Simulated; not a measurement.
# GeF2 monolayer (1T): phonon inputs changed

Aim: a phonon run on GeF2 monolayer (1T) at the usual settings, then tests of other inputs against it.

Method: DFT PBEsol, scalar-relativistic, plane waves, PAW.

This is a report of a sequence of runs, with most program output left out.

## Step 1: Starting point

The cell holds 3 atoms: 1 Ge and 2 F. Cell: a = 3.537 Å, b = 3.537 Å, c = 27.600 Å, α = 90.0°, β = 90.0°, γ = 120.0°. Vacuum lies along c.

## Step 2: Linear response at the zone centre

The cell comes from relaxations at this level that are not shown. The zone centre comes first: it holds the modes that light can see, as far as symmetry allows. The response to a homogeneous field gives the Born charges and the dielectric tensor, and its change with displacement the Raman tensors.

Contents of input.yaml:

```yaml
crystal:
  lattice:
    - [3.5372703465, 0.0, 0.0]
    - [-1.7686351732, 3.0633659801, 0.0]
    - [0.0, 0.0, 27.6]
  atoms:
    - { symbol: Ge, position: [0.0, 0.0, 0.3623188406] }
    - { symbol: F, position: [0.3333333333, 0.6666666667, 0.3974714677] }
    - { symbol: F, position: [0.6666666667, 0.3333333333, 0.3271662134] }
  periodic: [true, true, false]
kpoints:
  mp_grid: { grid: [12, 12, 1] }
hamiltonian:
  xc: pbesol
scf:
  occupations: { method: fixed }
output:
  eigenvalues: true
phonons:
  method: dfpt
  dielectric: true
  raman: true
```

On the command line:

```
> dft run input.yaml --threads 8 --pin off --max-ram 14336MiB --backend cpu --events-out ev --progress --plain --runs-dir out
```

Run time: 57 s. Hardware: 8 threads of Intel Xeon 6975P-C (Granite Rapids), shared host; peak memory 3 GiB; 6.6 min of CPU time.

This step gave:

```yaml
gap_on_the_k_mesh: 2.521 eV
sum_rule_residual_before_enforcement: 1.10e-4 eV/Å²
miss_of_the_charge_sum_rule: 4.39e-5 e
point_group: -3m
area_per_atom: 3.612 Å²
highest_optical_mode_at_the_zone_centre_no_lo_to_term: 291.5 cm⁻¹
lowest_optical_zone_centre_mode: -163.6 cm⁻¹
largest_born_charge_third_of_the_trace: 2.898 e
```

Without the LO-TO term. Patterns of degenerate modes are one choice out of their space. Modes at Γ, with each element's share of the kinetic energy (negative means imaginary):

```tsv
mode	frequency (cm⁻¹)	symmetry	Ge %	F %
1	-163.6	Eu	34	66
2	-163.6	Eu	34	66
3	0.0	acoustic	66	34
4	0.0	acoustic	66	34
5	0.0	acoustic	66	34
6	222.1	Eg	0	100
7	222.1	Eg	0	100
8	261.1	A1g	0	100
9	291.5	A2u	34	66
```

Displacements in mode 2 (-163.6 cm⁻¹), the largest set to 1:
```
Ge1  0.00  0.52  0.00
F2   0.00 -1.00  0.00
F3   0.00 -1.00  0.00
```

Displacements in mode 9 (291.5 cm⁻¹), the largest set to 1:
```
Ge1  0.00  0.00  0.52
F2   0.00  0.00 -1.00
F3   0.00  0.00 -1.00
```

Before it was imposed, the acoustic sum rule was missed by 1.1e-4 eV/Å² and the charge sum rule by 4.4e-5 e. Small misses are needed for a sound result but don't prove that mesh and cutoff are converged. The lowest optical mode is imaginary, 163.6i cm⁻¹, so the energy falls along it.

## Step 3: Phonons on a q mesh

Stability and thermal properties need the whole zone. Linear response on a 6×6×1 q mesh gives force constants as far as a supercell of that size would, and the tensors from the zone-centre run are typed in so that the long-range dipole term is interpolated apart.

input.yaml, the sections that differ from step 2:

```yaml
phonons:
  method: dfpt
  qmesh: [6, 6, 1]
  temperatures: { t_max: 1000, t_step: 50 }
  qpath:
    path:
      - [0.0, 0.0, 0.0]
      - [0.5, 0.0, 0.0]
      - [0.33333333, 0.33333333, 0.0]
      - [0.0, 0.0, 0.0]
    npoints: 10
  isolated: true
  non_analytic_term:
    high_frequency_dielectric_tensor: [[1.4271, 0.0, 0.0], [0.0, 1.4271, 0.0], [0.0, 0.0, 1.0936]]
    born_effective_charges:
      - { species: Ge, tensor: [[4.0513, 0.0, 0.0], [0.0, 4.0513, 0.0], [0.0, 0.0, 0.5909]] }
      - { species: F, tensor: [[-2.0256, 0.0, 0.0], [0.0, -2.0256, 0.0], [0.0, 0.0, -0.2955]] }
      - { species: F, tensor: [[-2.0256, 0.0, 0.0], [0.0, -2.0256, 0.0], [0.0, 0.0, -0.2955]] }
    source: "zone-centre run at this cell"
# crystal, kpoints, hamiltonian, scf, output: as in step 2
```

It took 2.3 min on 8 threads; peak memory 2.2 GiB.

This step gave:

| Item | Value |
| --- | --- |
| sum-rule residual before enforcement | 2.21e-5 eV/Å² |
| lowest frequency on the path | -207.4 cm⁻¹ |
| highest frequency on the path or at a solved wavevector | 355.5 cm⁻¹ |
| lowest mode on the q mesh (acoustic modes at Γ apart) | -207.4 cm⁻¹ |

Frequencies (cm⁻¹) solved at each irreducible wavevector; negative means imaginary. Frequencies by wavevector, by row:

```tsv
q in reciprocal lattice units	star	mode 1	mode 2	mode 3	mode 4	mode 5	mode 6	mode 7	mode 8	mode 9
0 0 0	1	-163.6	-163.6	0	0	0	222.1	222.1	261.1	291.5
0 0.1667 0	6	-172.1	-16.5	45.8	78.8	177	208.3	248.6	264.7	341.1
0 0.3333 0	6	-193.4	-133.9	65.3	84.8	136.2	181	225.9	261.7	349.9
0 -0.5 0	3	-207.4	-205.7	58.1	103.7	153.3	165.8	204.6	279.8	339.4
0.1667 0.1667 0	6	-189.8	-52.2	76	119	123.4	166	240.2	252.3	350.4
0.1667 0.3333 0	12	-204.3	-151.3	60.3	119.9	134.5	148.6	214.1	261.1	341.1
0.3333 0.3333 0	2	-193.7	-94.5	-94.5	66.6	151.6	151.6	229.9	229.9	337.9
```

Symmetry leaves 7 wavevectors to solve. The lowest mode among them, the acoustic zeros apart, lies at q = (0, -0.5, 0) and is imaginary, 207.4i cm⁻¹, so the energy falls along it.

## Step 4: Test: a key typed from memory

The change under test: a key typed from memory. Against the base run the input also has no typed dielectric and Born tensors, no q mesh and a cap on SCF iterations.

input.yaml, the sections that differ from step 3:

```yaml
scf:
  occupations: { method: fixed }
  max_iter: 80
phonons:
  method: dfpt
  q_mesh: [2, 2, 2]
# crystal, kpoints, hamiltonian, output: as in step 3
```

Wall time 0.01 s (8 threads); peak memory 0.11 GiB.

The input was rejected at the start.

The program's message: “Error: YAML parse error: error: line 22 column 3: unknown field `q_mesh`, expected one of method, supercell, amplitude, qpath, qmesh, interpolated_qmesh, qpoints, eigenvectors, temperatures, dr2_thres …”

A key was misspelt on purpose.

## Step 5: Test: Gaussian smearing 0.3 eV

The change under test: Gaussian smearing 0.3 eV. Smearing changes how the states near the Fermi level or the gap screen a displacement. Against the base run the input also has a 2×2×1 q mesh and no typed dielectric and Born tensors.

input.yaml, the sections that differ from step 4:

```yaml
scf:
  occupations: { method: gaussian, width: 0.3 }
phonons:
  method: dfpt
  qmesh: [2, 2, 1]
  temperatures: { t_max: 1000, t_step: 50 }
  qpath:
    path:
      - [0.0, 0.0, 0.0]
      - [0.5, 0.0, 0.0]
      - [0.33333333, 0.33333333, 0.0]
      - [0.0, 0.0, 0.0]
    npoints: 10
# crystal, kpoints, hamiltonian, output: as in step 4
```

Wall time 23 s (8 threads); peak memory 1.4 GiB; 2.7 min of CPU time.

Numbers from this step:

```yaml
sum_rule_residual_before_enforcement: 3.52e-5 eV/Å²
highest_frequency_on_the_path_or_at_a_solved_wavevector: 339.4 cm⁻¹
```

Frequencies (cm⁻¹) solved at each irreducible wavevector; negative means imaginary. Frequencies by wavevector, by row:

```tsv
q in reciprocal lattice units	star	mode 1	mode 2	mode 3	mode 4	mode 5	mode 6	mode 7	mode 8	mode 9
0 0 0	1	-163.6	-163.6	0	0	0	222.1	222.1	261.1	291.5
0 -0.5 0	3	-207.4	-205.6	58.1	103.7	153.3	165.8	204.6	279.8	339.4
```

Without the LO-TO term. Patterns of degenerate modes are one choice out of their space. Modes at Γ, with each element's share of the kinetic energy (negative means imaginary):

```tsv
mode	frequency (cm⁻¹)	symmetry	Ge %	F %
1	-163.6	Eu	34	66
2	-163.6	Eu	34	66
3	0.0	acoustic	66	34
4	0.0	acoustic	66	34
5	0.0	acoustic	66	34
6	222.1	Eg	0	100
7	222.1	Eg	0	100
8	261.1	A1g	0	100
9	291.5	A2u	34	66
```

With Gaussian smearing 0.3 eV the modes at Γ move by less than 0.1 cm⁻¹. The gap is many times the width, so the smearing changes the occupations by next to nothing.

## Step 6: Test: a typed displacement of 0.08 Å

The change under test: a typed displacement of 0.08 Å. A short step drowns in force noise and a long one picks up anharmonic terms. Against the base run the input also has finite displacements, to which this key belongs, in place of linear response, in a 2×2×1 supercell and no typed dielectric and Born tensors.

Changes to input.yaml since step 5:

```diff
@@ -15,3 +15,3 @@
 scf:
-  occupations: { method: gaussian, width: 0.3 }
+  occupations: { method: fixed }
 output:
@@ -19,4 +19,4 @@
 phonons:
-  method: dfpt
-  qmesh: [2, 2, 1]
+  method: fd
+  supercell: [2, 2, 1]
   temperatures: { t_max: 1000, t_step: 50 }
@@ -29 +29,2 @@
     npoints: 10
+  amplitude: 0.08
```

The job ended after 76 s (8 threads; peak memory 3.4 GiB).

Numbers from this step:

| Property | Result |
| --- | --- |
| atoms in the supercell | 12 |
| sum-rule residual before enforcement | 9.94e-4 eV/Å² |
| lowest frequency on the path | -207.2 cm⁻¹ |
| highest frequency on the path or at a solved wavevector | 339.5 cm⁻¹ |
| highest optical mode at the zone centre (no LO-TO term) | 291.6 cm⁻¹ |
| lowest optical zone-centre mode | -163.4 cm⁻¹ |

Without the LO-TO term. Patterns of degenerate modes are one choice out of their space. Modes at Γ, with each element's share of the kinetic energy (negative means imaginary):

```tsv
mode	frequency (cm⁻¹)	symmetry	Ge %	F %
1	-163.4	Eu	34	66
2	-163.4	Eu	34	66
3	0.0	acoustic	66	34
4	0.0	acoustic	66	34
5	0.0	acoustic	66	34
6	222.2	Eg	0	100
7	222.2	Eg	0	100
8	261.2	A1g	0	100
9	291.6	A2u	34	66
```

With finite displacements and a typed displacement of 0.08 Å in place of linear response, the modes at Γ move by up to 0.2 cm⁻¹. The program judged the typed step too long and went on with 0.02 Å, as its log says.

## Step 7: Summary of results

```json
{
  "highest optical mode at the zone centre (no LO-TO term), base": "292 cm⁻¹",
  "lowest optical zone-centre mode, base": "-164 cm⁻¹",
  "highest optical mode at the zone centre (no LO-TO term), Gaussian smearing 0.3 eV": "292 cm⁻¹",
  "lowest optical zone-centre mode, Gaussian smearing 0.3 eV": "-164 cm⁻¹",
  "highest optical mode at the zone centre (no LO-TO term), a typed displacement of 0.08 Å": "292 cm⁻¹",
  "lowest optical zone-centre mode, a typed displacement of 0.08 Å": "-163 cm⁻¹"
}
```

With a key typed from memory the run was refused at the start: a misspelt key. With Gaussian smearing 0.3 eV the modes at Γ move by less than 0.1 cm⁻¹. The gap is many times the width, so the smearing changes the occupations by next to nothing. With finite displacements and a typed displacement of 0.08 Å in place of linear response, the modes at Γ move by up to 0.2 cm⁻¹. The program judged the typed step too long and went on with 0.02 Å, as its log says. The base run itself has imaginary modes: it ran to its end, but the structure is not a minimum. In a sheet or slab the interpolated bending branch near Γ is rough, since the rotational sum rule isn't imposed. Dielectric tensors refer to the cell with its vacuum. The starting cell was built on a prototype and not taken from a measurement. These are harmonic frequencies at zero temperature: anharmonic shifts, linewidths and thermal expansion are left out.

[Logs are printed without paths, hosts, clocks, repeated set-up lines and the standing remarks that a program may print on its own settings, such as how far it seeks lower states.]

[Hosts, paths, dates, database ids (printed as entryN), source tags and the programs' standing remarks are cut or masked in the printed files.]
